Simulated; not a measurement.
# H-type MoSSe bilayer (3R stacking) in a perpendicular field

What dipole does a perpendicular field induce in the H-type MoSSe bilayer (3R stacking), and does the gap follow? A positive field points along +c.

Calculated with an electronic-structure code; plane-wave DFT, PBE-D3(BJ), built-in PAW.

Report form: the programs' logs are mostly left out.

## 1. Starting point

The cell holds 6 atoms: 2 Se, 2 Mo and 2 S. Cell: a = 3.250 Å, b = 3.250 Å, c = 50.636 Å, α = 90.0°, β = 90.0°, γ = 120.0°. Regions: layer 1: 2H-MoSSe, 3 atoms (1 Se, 1 Mo and 1 S); layer 2: 2H-MoSSe, 3 atoms (1 Se, 1 Mo and 1 S). Vacuum lies along c.

## 2. Relaxation

The starting cell is a guess, so the in-plane lattice and the atoms are relaxed first, with the slab cut off from its images along the normal.

File input.yaml:

```yaml
crystal:
  lattice:
    - [3.25, 0.0, 0.0]
    - [-1.625, 2.8145825623, 0.0]
    - [0.0, 0.0, 50.6361427554]
  atoms:
    - { symbol: Se, position: [0.3333333333, 0.6666666667, 0.4028742888] }
    - { symbol: Mo, position: [0.0, 0.0, 0.4385884125] }
    - { symbol: S, position: [0.3333333333, 0.6666666667, 0.469883172] }
    - { symbol: Se, position: [0.6666666667, 0.3333333333, 0.530116828] }
    - { symbol: Mo, position: [0.3333333333, 0.6666666667, 0.5658309517] }
    - { symbol: S, position: [0.6666666667, 0.3333333333, 0.5971257112] }
  periodic: [true, true, false]
kpoints:
  mp_grid: { grid: [12, 12, 1] }
hamiltonian:
  xc: pbe
  dispersion: d3bj
scf:
  occupations: { method: fermi_dirac, width: 0.05 }
  convergence: { dr2_threshold: 1.0e-09 }
relax:
  f_tol: 0.004
  max_steps: 90
  cell: {}
output:
  write_potential: true
  write_density: true
  volumetric_format: npy
```

On the command line:

```
$ dft run input.yaml --threads 4 --pin off --max-ram 8192MiB --backend cpu --events-out ev --progress --plain --runs-dir out
```

Run time: 90 s. Hardware: 4 threads of Arm Neoverse V1, shared host; peak memory 1 GiB.

Relaxation path:

```
step  energy less that of the first step (eV)  largest force component (eV/Å)  volume (Å³)
   1                                   0.0000                          1.5410       463.19
   2                                  -0.0085                          2.1664       457.41
   3                                  -0.2759                          0.2185       453.18
   4                                  -0.2784                          0.0949       453.68
   5                                  -0.2814                          0.0450       454.13
   6                                  -0.2817                          0.0027       453.67
  7*                                  -0.2814                          0.0027       453.67
```

Relaxation steps marked * repeat the geometry before them on a plane-wave basis chosen anew for their cell, so energy and pressure can jump there.

Forces are held to the 6 operations that the run works with; a distortion that breaks them can't arise in this run.

```
cell as run  before  after  change
      a (Å)   3.250  3.216  -1.0 %
      b (Å)   3.250  3.216  -1.0 %
```

The atoms that moved most (Å, along periodic axes as changes of fractional coordinates times the final cell, across vacuum about the mean position):

```
atom     dx     dy      dz  length
 Se1  0.000  0.000   0.225   0.225
  S6  0.000  0.000  -0.209   0.209
 Mo5  0.000  0.000  -0.157   0.157
 Mo2  0.000  0.000   0.126   0.126
  S3  0.000  0.000   0.072   0.072
 Se4  0.000  0.000  -0.056   0.056
```

Final coordinates:

```xyz
6
Lattice="3.2164 0.0000 0.0000 -1.6082 2.7855 0.0000 0.0000 0.0000 50.6361" Properties=species:S:1:pos:R:3
Se    0.0000    1.8570   20.6251
Mo    0.0000    0.0000   22.3346
S     0.0000    1.8570   23.8648
Se    1.6082    0.9285   26.7867
Mo    0.0000    1.8570   28.4941
S     1.6082    0.9285   30.0269
```

The lattice constant a goes from 3.250 to 3.216 Å.

## 3. Single point, field 0, start network

A sawtooth potential applies the field, turning back in the middle of the vacuum. With the dipole correction the typed value is the field outside the slab. The induced dipole is small, so the SCF threshold is tight.

The cell differs from the one that the last finished run ended in (c 50.636 → 27.402 Å).

File input.yaml:

```yaml
crystal:
  lattice:
    - [3.2164178634, 0.0, 0.0]
    - [-1.6082089317, 2.7854995789, 0.0]
    - [0.0, 0.0, 27.401825012]
  atoms:
    - { symbol: Se, position: [0.3333333333, 0.6666666667, 0.3284452768] }
    - { symbol: Mo, position: [0.0, 0.0, 0.3908329215] }
    - { symbol: S, position: [0.3333333333, 0.6666666667, 0.446673309] }
    - { symbol: Se, position: [0.6666666667, 0.3333333333, 0.5533066759] }
    - { symbol: Mo, position: [0.3333333333, 0.6666666667, 0.6156148017] }
    - { symbol: S, position: [0.6666666667, 0.3333333333, 0.6715547232] }
kpoints:
  mp_grid: { grid: [18, 18, 1] }
  band_path:
    path: [[0, 0, 0], [0.5, 0, 0], [0.33333333, 0.33333333, 0], [0, 0, 0]]
    npoints: 16
hamiltonian:
  xc: pbe
  dispersion: d3bj
scf:
  occupations: { method: fermi_dirac, width: 0.02585 }
  convergence: { dr2_threshold: 1.0e-10 }
efield:
  axis: 3
  dipole_correction: true
  ramp_position: 0.97
  ramp_width: 0.06
  amplitude: 0
output:
  dos: { projected: true, e_range: [-6, 5] }
  write_potential: true
  write_density: true
  volumetric_format: npy
  elf: true
```

It took 21 s on 4 threads; peak memory 0.83 GiB; 82 s of CPU time.

Numbers from this step:

```
dipole along the normal            : -0.06522 e·Å
gap along the path                 : 0.8758 eV
smallest direct gap along the path : 1.113 eV
step between the vacuum levels     : 1.317 eV
ionisation energy, upper face      : 5.770 eV
electron affinity, upper face      : 4.895 eV
ionisation energy, lower face      : 4.453 eV
gap, the smaller of path and mesh  : 0.8758 eV
```

Running mean over a fixed 2.7 Å (it still follows the layers) of the planar mean; the ramp of the sawtooth is left out. The electron's electrostatic potential energy less the Fermi level by z:

```
z (Å)  electron's electrostatic potential energy less the Fermi level (eV)
    4                                                                 4.03
    5                                                                 4.03
    6                                                                 3.98
    7                                                                 3.00
    8                                                               -0.613
    9                                                                -5.12
   10                                                                -10.8
   11                                                                -11.5
   12                                                                -8.15
   13                                                                -2.21
   14                                                               -0.921
   15                                                                -3.63
   16                                                                -9.85
   17                                                                -10.8
   18                                                                -8.78
   19                                                                -1.68
   20                                                                 3.10
   21                                                                 5.23
   22                                                                 5.34
   23                                                                 5.35
   24                                                                 5.35
```

The density of states has structure finer than the step of the table below, so its rows give means over 0.2 eV, whole bins alone (the curve runs from -6 to 2.19 eV). Peaks (eV: height): -5.06: 10.8, -4.51: 15.3, -4.24: 12.2, -1.81: 14.3, 1.28: 11.4, 1.91: 12.0, 1.97: 12.1.

Density of states against energy, zero at the Fermi level of the run, which the smearing sets inside the gap; means over each step:

```
energy (eV)  density of states (states/eV a cell)
       -5.8                                  3.52
       -5.6                                  5.88
       -5.4                                  3.13
       -5.2                                  2.71
       -5.0                                  6.02
       -4.8                                  2.83
       -4.6                                  6.29
       -4.4                                  5.66
       -4.2                                  6.87
       -4.0                                  3.90
       -3.8                                  5.99
       -3.6                                  6.15
       -3.4                                  3.24
       -3.2                                  4.12
       -3.0                                  5.83
       -2.8                                  5.83
       -2.6                                  5.97
       -2.4                                  5.46
       -2.2                                  5.47
       -2.0                                  4.30
       -1.8                                  6.29
       -1.6                                  3.34
       -1.4                                  3.69
       -1.2                                  4.38
       -1.0                                  2.88
       -0.8                                  1.38
       -0.6                                 0.436
       -0.4                                 0.112
       -0.2                                     0
        0.0                                     0
        0.2                                     0
        0.4                                 0.162
        0.6                                  3.19
        0.8                                  4.21
        1.0                                  4.14
        1.2                                  6.82
        1.4                                  6.39
        1.6                                  7.23
        1.8                                  5.47
        2.0                                  8.14
```

Projected DOS per atom over height of the atomic layer and energy from the Fermi level. Layers: Se Mo S Se Mo S from below.

Ten even steps from '_' (0.00 states/eV) to '@' (2.88 states/eV), each cell a mean:
```
..==::::@@--
..++::..##..
::@@::..++__
::%%..______
..--________
____________
____________
________..__
______..++::
__::__..++::
..**::::::..
..::..==--::
==--::==::--
==----::::::
--..::..::::
..--::::====
..--::::::::
--====----==
::::::::::::
----==......
......::--==
......----::
```
Columns: height of the atomic layer (Å) from 9 to 18.4 (not evenly spaced); rows upwards: energy from the Fermi level (eV) from -5.96 to 2.14.

The electronic bands at the labelled points (eV, zero at the Fermi level of the run, which the smearing sets inside the gap):

```
  point  band 33  band 34  band 35  band 36  band 37  band 38  band 39  band 40
      Γ    -1.81    -1.81    -1.05    -0.42     1.63     1.63     2.00     2.00
halfway    -2.18    -2.05    -1.75    -1.34     0.71     1.15     1.29     1.73
      M    -1.92    -1.86    -1.35    -1.29     0.97     1.37     1.53     1.89
halfway    -2.94    -2.60    -1.44    -0.89     0.84     1.39     1.67     2.03
      K    -3.21    -2.85    -1.21    -0.66     0.45     1.02     1.54     2.11
halfway    -2.35    -1.87    -1.78    -1.26     0.49     1.00     1.17     1.58
      Γ    -1.81    -1.81    -1.05    -0.42     1.63     1.63     2.00     2.00
```

Electrostatic potential energy in the ca plane at fractional y = 0.667, with atoms of Se and S and Mo within 0.2 Å of it. With pseudopotentials it is smooth inside the atoms' cores, unlike the true potential.

Ten even steps from '0' (-42 eV) to '9' (8 eV), each cell a mean:
```
99999999999999999876568899999987678888888789
99999999999999999876568999999987678888887789
99999999999999877887778878999998788766788889
99999999999997555688887424799999987410268999
99999999999985676578984121589999986100048999
99999999999985676578984121489999985000038999
99999999999996555588886323799999987300168999
99999999999998767887778778999998888755688899
```
Columns run along c (16.0 Å, from fractional 0.13 to 0.71 of the cell; values clipped at the 3rd and 97th percentile), rows up along a (3.2 Å). Atoms in or near the plane, at fractional coordinates: Se at (0.33, 0.33), S at (0.45, 0.33), Mo at (0.62, 0.33).

Valence density in the ca plane at fractional y = 0.667, with atoms of Se and S and Mo within 0.2 Å of it. It is the smooth field of the valence electrons, not physical close to the nuclei.

Ten steps, logarithmic in the rise over the least value, from '0' (0 e/Å³) to '9' (26 e/Å³), each cell a mean:
```
00000000000000000001111222211100000122211111
00000000000000000001111222211100000122211111
00000000000000000012221122222211000112212222
00000000000000000134542111233332100011124554
00000000000000001258963211233232100001135666
00000000000000001259973211232233100001135666
00000000000000000135642111233332100011124554
00000000000000000012222122222211000111112332
```
Columns run along c (16.0 Å, from fractional 0.07 to 0.65 of the cell), rows up along a (3.2 Å). Atoms in or near the plane, at fractional coordinates: Se at (0.33, 0.33), S at (0.45, 0.33), Mo at (0.62, 0.33).

ELF in the ca plane at fractional y = 0.667, with atoms of Se and S and Mo within 0.2 Å of it. It is the smooth field of the valence electrons, not physical close to the nuclei.

Values, 5 rows by 16 columns, each cell a mean:
```
0.00 0.00 0.00 0.01 0.09 0.27 0.21 0.29 0.22 0.15 0.26 0.72 0.58 0.28 0.63 0.74
0.00 0.00 0.00 0.07 0.39 0.59 0.41 0.23 0.52 0.49 0.20 0.61 0.48 0.28 0.50 0.62
0.00 0.00 0.02 0.32 0.82 0.63 0.60 0.31 0.63 0.80 0.24 0.23 0.35 0.65 0.35 0.20
0.00 0.00 0.02 0.38 0.85 0.49 0.56 0.34 0.48 0.75 0.28 0.14 0.36 0.62 0.37 0.12
0.00 0.00 0.01 0.16 0.63 0.73 0.54 0.25 0.69 0.71 0.17 0.48 0.40 0.42 0.40 0.46
```
Columns run along c (16.0 Å, from fractional 0.13 to 0.71 of the cell), rows up along a (3.2 Å). Atoms in or near the plane, at fractional coordinates: Se at (0.33, 0.33), S at (0.45, 0.33), Mo at (0.62, 0.33).

The gap is 0.88 eV, with the valence edge 5.77 eV and the conduction edge 4.89 eV under the upper vacuum level.

## 4. Single point, field 0.05 V/Å

input.yaml: that of step 3 with these lines changed.

```diff
@@ -28,5 +28,4 @@
   ramp_width: 0.06
-  amplitude: 0
+  amplitude: 0.05
 output:
-  dos: { projected: true, e_range: [-6, 5] }
   write_potential: true
@@ -34,2 +33 @@
   volumetric_format: npy
-  elf: true
```

It took 21 s on 4 threads; peak memory 0.8 GiB.

The dipole is -0.0385 e·Å, 0.0267 e·Å from its value without field, and the gap 0.850 eV.

## 5. Single point, field -0.05 V/Å

input.yaml: that of step 4 with these lines changed.

```diff
@@ -28,3 +28,3 @@
   ramp_width: 0.06
-  amplitude: 0.05
+  amplitude: -0.05
 output:
```

Elapsed: 21 s, on 4 threads; peak memory 0.81 GiB.

The dipole is -0.0919 e·Å, -0.0267 e·Å from its value without field, and the gap 0.901 eV.

## 6. Single point, field 0.1 V/Å

input.yaml: that of step 5 with these lines changed.

```diff
@@ -26,5 +26,5 @@
   dipole_correction: true
-  ramp_position: 0.97
-  ramp_width: 0.06
-  amplitude: -0.05
+  ramp_position: 0.9544
+  ramp_width: 0.0858
+  amplitude: 0.1
 output:
```

Wall time 21 s (4 threads); peak memory 0.81 GiB; 83 s of CPU time.

The dipole is -0.0118 e·Å, 0.0535 e·Å from its value without field, and the gap 0.823 eV.

## 7. Atoms held, field -0.1 V/Å

input.yaml: that of step 6 with these lines changed.

```diff
@@ -28,3 +28,3 @@
   ramp_width: 0.0858
-  amplitude: 0.1
+  amplitude: -0.1
 output:
```

Wall time 21 s (4 threads); peak memory 0.81 GiB.

The dipole is -0.119 e·Å, -0.0534 e·Å from its value without field, and the gap 0.926 eV.

## 8. Atoms held, field 0.2 V/Å

input.yaml: that of step 7 with these lines changed.

```diff
@@ -28,3 +28,3 @@
   ramp_width: 0.0858
-  amplitude: -0.1
+  amplitude: 0.2
 output:
```

Elapsed: 23 s, on 4 threads; peak memory 0.81 GiB; 89 s of CPU time.

The dipole is 0.0417 e·Å, 0.107 e·Å from its value without field, and the gap 0.767 eV.

## 9. Atoms held, field -0.2 V/Å

input.yaml: that of step 8 with these lines changed.

```diff
@@ -28,3 +28,3 @@
   ramp_width: 0.0858
-  amplitude: 0.2
+  amplitude: -0.2
 output:
```

Wall time 22 s (4 threads); peak memory 0.8 GiB.

The dipole is -0.172 e·Å, -0.107 e·Å from its value without field, and the gap 0.973 eV.

## 10. Atoms held, field 0.3 V/Å

input.yaml: that of step 9 with these lines changed.

```diff
@@ -26,5 +26,5 @@
   dipole_correction: true
-  ramp_position: 0.9544
-  ramp_width: 0.0858
-  amplitude: -0.2
+  ramp_position: 0.9518
+  ramp_width: 0.091
+  amplitude: 0.3
 output:
```

Elapsed: 22 s, on 4 threads; peak memory 0.8 GiB; 88 s of CPU time.

The dipole is 0.0953 e·Å, 0.161 e·Å from its value without field, and the gap 0.709 eV.

## 11. Single point, field -0.3 V/Å

input.yaml: that of step 10 with these lines changed.

```diff
@@ -28,3 +28,3 @@
   ramp_width: 0.091
-  amplitude: 0.3
+  amplitude: -0.3
 output:
```

Elapsed: 23 s, on 4 threads; peak memory 0.8 GiB; 89 s of CPU time.

The dipole is -0.225 e·Å, -0.160 e·Å from its value without field, and the gap 1.017 eV.

## 12. Atoms held, field 0.4 V/Å

input.yaml: that of step 11 with these lines changed.

```diff
@@ -26,5 +26,5 @@
   dipole_correction: true
-  ramp_position: 0.9518
-  ramp_width: 0.091
-  amplitude: -0.3
+  ramp_position: 0.9179
+  ramp_width: 0.1587
+  amplitude: 0.4
 output:
```

The job ended after 23 s (4 threads; peak memory 0.81 GiB).

The dipole is 0.149 e·Å, 0.214 e·Å from its value without field, and the gap 0.650 eV.

(Continued in part 2 of 2.)

[Logs are printed without paths, hosts, clocks, repeated set-up lines and the standing remarks that a program may print on its own settings, such as how far it seeks lower states.]

[Hosts, paths, dates, database ids (printed as entryN), source tags and the programs' standing remarks are cut or masked in the printed files.]

[Maps of the electrostatic potential energy from the program leave out the sawtooth potential of an applied field or a dipole correction, so their vacuum need not be flat; planar profiles and work functions include it.]

[The density of states shown here was stored with 400 of the rows of the run's finer table, so its peaks can read low, often by over a quarter, or be missed, and its means over a window can be off by a tenth or more.]
